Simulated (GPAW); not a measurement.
# Geometry or basis: what sets the conductance of a Pt chain with two P atoms in line

Aim: the conductance of a Pt chain with two P atoms in line after relaxation, and whether geometry, basis or functional moves it most.

Calculated with GPAW 26.7.0; GPAW LCAO, PAW setups; relaxation of the junction within the symmetry of its start, lead ends held, in the first sound run; inputs show where later runs differ.

### 1. Set-up

The cell holds 18 atoms: 16 Pt and 2 P. Its edges and angles: a = 9.000 Å, b = 9.000 Å, c = 42.464 Å, α = 90.0°, β = 90.0°, γ = 90.0°. Regions: left lead, 8 atoms (8 Pt); channel, 2 atoms (2 P); right lead, 8 atoms (8 Pt). Vacuum lies along a and b. The structure is stacked along c, and the current runs across the ab planes.

### 2. Relaxation

Transmission follows bond lengths closely, so the atoms between the held lead ends are relaxed first, within whatever symmetry the start has.

The input, run.py:

```python
import json
from ase import Atoms
from ase.constraints import FixAtoms
from ase.optimize import BFGS
from gpaw import GPAW, FermiDirac

device = Atoms(
    ['Pt', 'Pt', 'Pt', 'Pt', 'Pt', 'Pt', 'Pt', 'Pt', 'P', 'P', 'Pt', 'Pt', 'Pt', 'Pt', 'Pt', 'Pt', 'Pt', 'Pt'],
    positions=[
        [4.50000, 4.50000, 1.20000],
        [4.50000, 4.50000, 3.60000],
        [4.50000, 4.50000, 6.00000],
        [4.50000, 4.50000, 8.40000],
        [4.50000, 4.50000, 10.80000],
        [4.50000, 4.50000, 13.20000],
        [4.50000, 4.50000, 15.60000],
        [4.50000, 4.50000, 18.00000],
        [4.50000, 4.50000, 20.21190],
        [4.50000, 4.50000, 22.25190],
        [4.50000, 4.50000, 24.46380],
        [4.50000, 4.50000, 26.86380],
        [4.50000, 4.50000, 29.26380],
        [4.50000, 4.50000, 31.66380],
        [4.50000, 4.50000, 34.06380],
        [4.50000, 4.50000, 36.46380],
        [4.50000, 4.50000, 38.86380],
        [4.50000, 4.50000, 41.26380]],
    cell=[[9.0, 0.0, 0.0], [0.0, 9.0, 0.0], [0.0, 0.0, 42.4638]],
    pbc=True)

device.set_constraint(FixAtoms([0, 1, 2, 3, 4, 5, 6, 11, 12, 13, 14, 15, 16, 17]))
device.calc = GPAW(mode='lcao', basis='dzp', xc='PBE', h=0.18,
                   kpts={'size': (1, 1, 2), 'gamma': True},
                   symmetry={'tolerance': 1e-3, 'extra_ids': [1, 1, 1, 1, 1, 1, 1, 0, 0, 0, 0, 1, 1, 1, 1, 1, 1, 1]},
                   occupations=FermiDirac(0.1), maxiter=250,
                   mixer=dict(beta=0.1, nmaxold=8, weight=100.0),
                   convergence=dict(density=0.0001), txt='relax.txt')
path = []
opt = BFGS(device, maxstep=0.15)
opt.attach(lambda: path.append((device.get_potential_energy(), device.positions.tolist(), device.get_forces().tolist())))
relaxed = bool(opt.run(fmax=0.05, steps=50))
json.dump(dict(relaxed=relaxed, path=path, positions=device.positions.tolist(), moments=device.get_magnetic_moments().tolist(),
               forces=device.get_forces(apply_constraint=False).tolist()), open('result.json', 'w'))
```

The run is started by

```console
$ OMP_NUM_THREADS=1 OPENBLAS_NUM_THREADS=1 python run.py
```

The program printed:

```text
Step          Energy          fmax
BFGS:    0      -56.984463        1.066519
BFGS:    1      -57.036665        0.836376
BFGS:    2      -57.085946        0.450692
BFGS:    3      -57.090564        0.121515
BFGS:    4      -57.091336        0.065660
BFGS:    5      -57.091173        0.077602
BFGS:    6      -57.091309        0.053739
BFGS:    7      -57.091248        0.042934
```

The job ended after 16 min (1 thread of Intel Xeon Platinum 8488C (Sapphire Rapids), shared host; peak memory 2.1 GiB).

Step by step:

```
step  energy less that of the first step (eV)  largest force (eV/Å)
   1                                   0.0000                1.0665
   2                                  -0.0485                0.8364
   3                                  -0.0897                0.4507
   4                                  -0.0947                0.1215
   5                                  -0.0953                0.0657
   6                                  -0.0953                0.0776
   7                                  -0.0955                0.0537
   8                                  -0.0950                0.0429
```

The atoms that moved most (Å):

```
atom     dx     dy      dz  length
 Pt8  0.000  0.000   0.065   0.065
Pt11  0.000  0.000  -0.065   0.065
 P10  0.000  0.000  -0.038   0.038
  P9  0.000  0.000   0.038   0.038
```

The relaxation lowered the energy of the cell by 0.0950 eV (energies extrapolated to zero smearing; the optimiser's log prints free energies). The largest force left on a free atom is 0.043 eV/Å.

### 3. GPAW, dzp

The script solves lead and junction separately, takes H and S in the orbital basis, and joins semi-infinite leads through their self-energies; the dzp basis is the working standard.

This step: GPAW LCAO, PAW setups; Landauer transmission from Green's functions with principal layers (ASE), zero bias (GPAW 26.7.0).

The input, run.py:

```python
import json
import numpy as np
from ase import Atoms
from ase.transport.calculators import TransportCalculator
from gpaw import GPAW, FermiDirac
from gpaw.lcao.tools import get_lcao_hamiltonian
from scipy.linalg import eigh

# The junction with lead layers at both ends, along the third cell vector
device = Atoms(
    ['Pt', 'Pt', 'Pt', 'Pt', 'Pt', 'Pt', 'Pt', 'Pt', 'P', 'P', 'Pt', 'Pt', 'Pt', 'Pt', 'Pt', 'Pt', 'Pt', 'Pt'],
    positions=[
        [4.50000, 4.50000, 1.20000],
        [4.50000, 4.50000, 3.60000],
        [4.50000, 4.50000, 6.00000],
        [4.50000, 4.50000, 8.40000],
        [4.50000, 4.50000, 10.80000],
        [4.50000, 4.50000, 13.20000],
        [4.50000, 4.50000, 15.60000],
        [4.50000, 4.50000, 18.06455],
        [4.50000, 4.50000, 20.24954],
        [4.50000, 4.50000, 22.21426],
        [4.50000, 4.50000, 24.39925],
        [4.50000, 4.50000, 26.86380],
        [4.50000, 4.50000, 29.26380],
        [4.50000, 4.50000, 31.66380],
        [4.50000, 4.50000, 34.06380],
        [4.50000, 4.50000, 36.46380],
        [4.50000, 4.50000, 38.86380],
        [4.50000, 4.50000, 41.26380]],
    cell=[[9.0, 0.0, 0.0], [0.0, 9.0, 0.0], [0.0, 0.0, 42.4638]],
    pbc=True)

# One principal layer of the lead: the first 5 atoms of the device
lead = Atoms(
    ['Pt', 'Pt', 'Pt', 'Pt', 'Pt'],
    positions=[
        [4.50000, 4.50000, 1.20000],
        [4.50000, 4.50000, 3.60000],
        [4.50000, 4.50000, 6.00000],
        [4.50000, 4.50000, 8.40000],
        [4.50000, 4.50000, 10.80000]],
    cell=[[9.0, 0.0, 0.0], [0.0, 9.0, 0.0], [0.0, 0.0, 12.0]],
    pbc=True)

settings = dict(mode='lcao', basis='dzp', xc='PBE', h=0.2,
                occupations=FermiDirac(0.1), maxiter=250,
                mixer=dict(beta=0.1, nmaxold=8, weight=100.0),
                convergence=dict(density=0.0001))
energies = np.arange(-2, 2 + 1e-9, 0.025)
eta = 0.0001
n1, n2 = 1, 1
# k and -k transmit alike, so half of the mesh across the current serves
mesh = [(i, j) for i in range(n1) for j in range(n2) if (i, j) <= (-i % n1, -j % n2)]
weights = np.array([1 if (i, j) == (-i % n1, -j % n2) else 2 for i, j in mesh]) / (n1 * n2)


def ground_state(atoms, size, txt):
    atoms.calc = GPAW(kpts={'size': size, 'gamma': True}, symmetry={'tolerance': 1e-3}, txt=txt, **settings)
    atoms.get_potential_energy()
    return atoms.calc.get_fermi_level()


def blocks(atoms, fermi, points, nz, cells):
    """H - E_F S and S between cell 0 and the cells above it, at each point across the current."""
    kz = np.arange(nz) / nz
    calc = atoms.calc.fixed_density(kpts=[(*k, z) for k in points for z in kz], symmetry='off', txt=None)
    H, S = get_lcao_hamiltonian(calc)
    H = (H - fermi * S).reshape(len(H), len(points), nz, *S.shape[1:])
    S = S.reshape(H.shape[1:])
    phases = [np.exp(-2j * np.pi * kz * R) / nz for R in cells]
    return [(np.einsum('skzij,z->ksij', H, p), np.einsum('kzij,z->kij', S, p)) for p in phases]


def pair(a, b):
    return np.block([[a, b], [b.T.conj(), a]])


def count_channels(h, s, cells, nk=240):
    """Half the number of times that the lead's bands cross each energy, unfolded to its shortest repeat."""
    b = len(h) // cells
    bands = []
    for k in (np.arange(nk + 1) + 0.5) / nk:
        hk, sk = h[:b, :b].copy(), s[:b, :b].copy()
        for R in range(1, cells):
            phase, block = np.exp(2j * np.pi * k * R), slice(R * b, (R + 1) * b)
            hk += h[:b, block] * phase + (h[:b, block] * phase).T.conj()
            sk += s[:b, block] * phase + (s[:b, block] * phase).T.conj()
        w, u = eigh(sk)
        x = u[:, w > 1e-5] / w[w > 1e-5]**0.5  # drop near-dependent combinations
        bands.append(np.r_[eigh(x.T.conj() @ hk @ x, eigvals_only=True), [1e9] * (w <= 1e-5).sum()])
    below = np.array(bands)[:, :, None] < energies
    return (below[1:] != below[:-1]).sum((0, 1)) / 2


fermi_lead = ground_state(lead, (1, 1, 10), 'lead.txt')
fermi_device = ground_state(device, (1, 1, 2), 'device.txt')
T, channels, eigen, tail, misfit, shifts = [], [], [], 0.0, 0.0, []
for first in range(0, len(mesh), 342):
    points = [(i / n1, j / n2) for i, j in mesh[first:first + 342]]
    (H0k, S0k), (H1k, S1k), (H2k, _) = blocks(lead, fermi_lead, points, 5, range(3))
    [(Hk, Sk)] = blocks(device, fermi_device, points, 2, [0])
    tail = max(tail, abs(H2k).max())
    for H0, S0, H1, S1, H, S in zip(H0k, S0k, H1k, S1k, Hk, Sk):
        n = len(S0)
        # Shift the lead onto the potential of the device's first layer
        shift = ((H[:, 0, 0] - H0[:, 0, 0]) / S0[0, 0]).real.mean()
        shifts.append(shift)
        misfit = max(misfit, abs(H[:, :n, :n] - H0 - shift * S0).max())
        Tk, Ck, Ek = [], [], []
        for s in range(len(H)):
            t = s % len(H0)  # a lead without moments serves both spins
            h1, s1 = pair(H0[t] + shift * S0, H1[t] + shift * S1), pair(S0, S1)
            leads = dict(h1=h1, s1=s1, energies=energies, eta=eta, eta1=eta, eta2=eta)
            calc = TransportCalculator(h=H[s], s=S, eigenchannels=3, **leads)
            Tk.append(calc.get_transmission())
            Ek.append(np.sort(calc.eigenchannels_ne, axis=0)[::-1])
            Ck.append(count_channels(h1, s1, 10))
        T.append(Tk)
        channels.append(Ck)
        eigen.append(Ek)
T, channels = np.array(T), np.array(channels)
mean, open_channels = np.einsum('kse,k->se', T, weights), np.einsum('kse,k->se', channels, weights)

print(f'basis functions: device {len(S)}, principal layer {n}')
print(f'Fermi level: lead {fermi_lead:.4f} eV, device {fermi_device:.4f} eV; lead shifted by {np.mean(shifts):.4f} eV')
print(f'largest coupling past the next layer {tail:.2e} eV, largest misfit of the first layer {misfit:.3f} eV')
print('  E-E_F (eV)   ' + 'T (one spin)  channels')
for e, t, c in zip(energies, mean.T, open_channels.T):
    print(f'{e:10.3f}  ', *[f'{x:11.4e}' for x in t], *[f'{x:9.4f}' for x in c])

kT = 8.617333e-5 * 300
fine = np.linspace(energies[0], energies[-1], 4001)
both = np.exp(np.interp(fine, energies, np.log(np.maximum(mean.sum(0) * 2 / len(mean), 1e-30))))
fermi = lambda mu: 1 / (1 + np.exp(np.clip((fine - mu) / kT, -200, 200)))
slope = fermi(0) * (1 - fermi(0)) / kT
G = np.trapezoid(both * slope, fine) / 2
seebeck = -np.trapezoid(both * slope * fine, fine) / (2 * G * 300) * 1e6
print(f'conductance at 300 K: {G:.5g} G0 a cell; thermopower {seebeck:.4g} uV/K')
bias = [0.1, 0.2, 0.5, 1.0, 1.5, 2.0]
current = [38.74 * np.trapezoid(both * (fermi(V / 2) - fermi(-V / 2)), fine) for V in bias]
for V, I in zip(bias, current):
    print(f'current from the zero-bias T(E) at {V} V: {I:.5g} uA')
zero = abs(energies).argmin()
json.dump(dict(energies=energies.tolist(), T=mean.tolist(), channels=open_channels.tolist(), G=G, seebeck=seebeck,
               bias=bias, current=current, tail=tail, misfit=misfit, shift=np.mean(shifts), n_device=len(S), n_lead=n,
               fermi=[fermi_lead, fermi_device], energy=device.get_potential_energy(),
               moments=device.get_magnetic_moments().tolist(), mesh=mesh, weights=weights.tolist(),
               T_k=T[:, :, zero].tolist(), eigen=np.array(eigen[0]).tolist()), open('result.json', 'w'))
```

The program printed:

```text
basis functions: device 458, principal layer 135
Fermi level: lead -4.5367 eV, device -4.5161 eV; lead shifted by -0.0059 eV
largest coupling past the next layer 8.09e-06 eV, largest misfit of the first layer 0.104 eV
  E-E_F (eV)   T (one spin)  [channel counts left out]
    -2.000    1.9855e+00
    -1.975    1.9879e+00
    -1.950    1.9915e+00
    -1.925    1.9967e+00
    -1.900    2.0034e+00
    -1.875    2.0118e+00
    -1.850    2.0221e+00
    -1.825    2.0343e+00
    -1.800    2.0486e+00
    -1.775    2.0649e+00
    -1.750    2.0834e+00
    -1.725    2.1040e+00
    -1.700    2.1267e+00
    -1.675    2.1515e+00
    -1.650    2.1781e+00
    -1.625    2.2067e+00
[...]
1.825    4.1184e-01
     1.850    4.1367e-01
     1.875    4.1546e-01
     1.900    4.1720e-01
     1.925    4.1890e-01
     1.950    4.2056e-01
     1.975    4.2218e-01
     2.000    4.2375e-01
conductance at 300 K: 2.056 G0 a cell; thermopower 2.766 uV/K
current from the zero-bias T(E) at 0.1 V: 15.909 uA
current from the zero-bias T(E) at 0.2 V: 31.688 uA
current from the zero-bias T(E) at 0.5 V: 77.083 uA
current from the zero-bias T(E) at 1.0 V: 142.75 uA
current from the zero-bias T(E) at 1.5 V: 199.67 uA
current from the zero-bias T(E) at 2.0 V: 255.7 uA
```

The job ended after 5.7 min (1 thread; peak memory 1.6 GiB).

This step gave:

| Quantity | Value |
| --- | --- |
| conductance | 2.056 G₀ |
| thermopower | 2.766 μV/K |
| largest coupling past the next principal layer | 8.09e-6 eV |
| largest misfit of the first principal layer | 0.1038 eV |
| shift that aligns the lead | -0.005893 eV |
| basis functions of the junction | 458 |
| basis functions of a principal layer | 135 |
| transmission at the Fermi level (one spin) | 2.064 |

One spin. Transmission, zone mean against energy, zero at the Fermi level:

energy (eV), transmission, zone mean and a bar from the least value:
```
   -2.000       1.99 #####################
   -1.900       2.00 #####################
   -1.800       2.05 ######################
   -1.700       2.13 #######################
   -1.600       2.24 ########################
   -1.500       2.37 ##########################
   -1.400       2.50 ############################
   -1.300       2.60 #############################
   -1.200       2.66 ##############################
   -1.100       2.68 ##############################
   -1.000       2.65 ##############################
   -0.900       2.59 #############################
   -0.800       2.50 ############################
   -0.700       2.41 ###########################
   -0.600       2.33 ##########################
   -0.500       2.25 #########################
   -0.400       2.19 ########################
   -0.300       2.16 #######################
   -0.200       2.13 #######################
   -0.100       2.11 #######################
    0.000       2.06 ######################
    0.100       1.95 #####################
    0.200       1.73 ##################
    0.300       1.41 ##############
    0.400       1.11 ##########
    0.500       0.86 #######
    0.600       0.65 ####
    0.700       0.40 #
    0.800       0.32 
    0.900       0.33 
    1.000       0.34 
    1.100       0.35 
    1.200       0.36 
    1.300       0.37 #
    1.400       0.37 #
    1.500       0.38 #
    1.600       0.39 #
    1.700       0.40 #
    1.800       0.41 #
    1.900       0.42 #
    2.000       0.42 #
```

Not self-consistent under bias; the bias window is split evenly. Current through one cell, from the zero-bias transmission against bias:

```
bias (V)  current through one cell, from the zero-bias transmission (μA)
   0.100                                                            15.9
   0.200                                                            31.7
   0.500                                                            77.1
   1.000                                                             143
   1.500                                                             200
   2.000                                                             256
```

The transmission of the three most open eigenchannels by energy, zero at the Fermi level:

```
energy (eV)  channel 1  channel 2  channel 3
     -2.000      0.686      0.686      0.613
     -1.800      0.691      0.691      0.666
     -1.600      0.760      0.760      0.716
     -1.400      0.872      0.872      0.761
     -1.200      0.960      0.960      0.738
     -1.000      0.996      0.996      0.663
     -0.800      0.990      0.990      0.523
     -0.600      0.942      0.942      0.443
     -0.400      0.874      0.874      0.443
     -0.200      0.823      0.823      0.488
      0.000      0.768      0.768      0.528
      0.200      0.631      0.631      0.473
      0.400      0.393      0.393      0.327
      0.600      0.313      0.166      0.166
      0.800      0.321    6.5e-10    1.2e-10
      1.000      0.336    6.6e-10          0
      1.200      0.355    6.6e-10          0
      1.400      0.375    6.7e-10          0
      1.600      0.394    6.7e-10          0
      1.800      0.410    6.7e-10          0
      2.000      0.424    6.7e-10          0
```

Couplings past the next layer reach 8.1e-6 eV, small enough to drop; the matrix elements of the cell's first layer differ from the bulk lead's by up to 0.10 eV. That layer keeps its own values in the calculation, and only beyond it is the lead taken as perfect. The Fermi levels of lead and junction count from different zeros of potential, one for each periodic cell; with both set to zero, the small remaining shift is what aligns them. Without spin-orbit coupling, which is large for these atoms, channel counts and T are those of the scalar-relativistic bands. By hand: G = 2.056 × 77.48 μS = 159 μS, a resistance of 6.28 kΩ; at 0.1 V a linear junction would pass 15.9 μA, and the integral over the bias window gives 15.9 μA. Mott's formula, S = -(π²/3)(k_B²T/e) d ln T/dE, has the prefactor 7.33 μV/K·eV at 300 K; T = 2.079 at -0.025 eV and 2.044 at 0.025 eV give a slope of -0.335 per eV and S = 2.45 μV/K, beside 2.77 μV/K from the thermal integral, which interpolates the same grid.

(Continued in part 2 of 3.)

[Logs are printed without paths, hosts, clocks, repeated set-up lines and the standing remarks that a program may print on its own settings, such as how far it seeks lower states.]

[Hosts, paths, dates, database ids (printed as entryN), source tags and the programs' standing remarks are cut or masked in the printed files.]
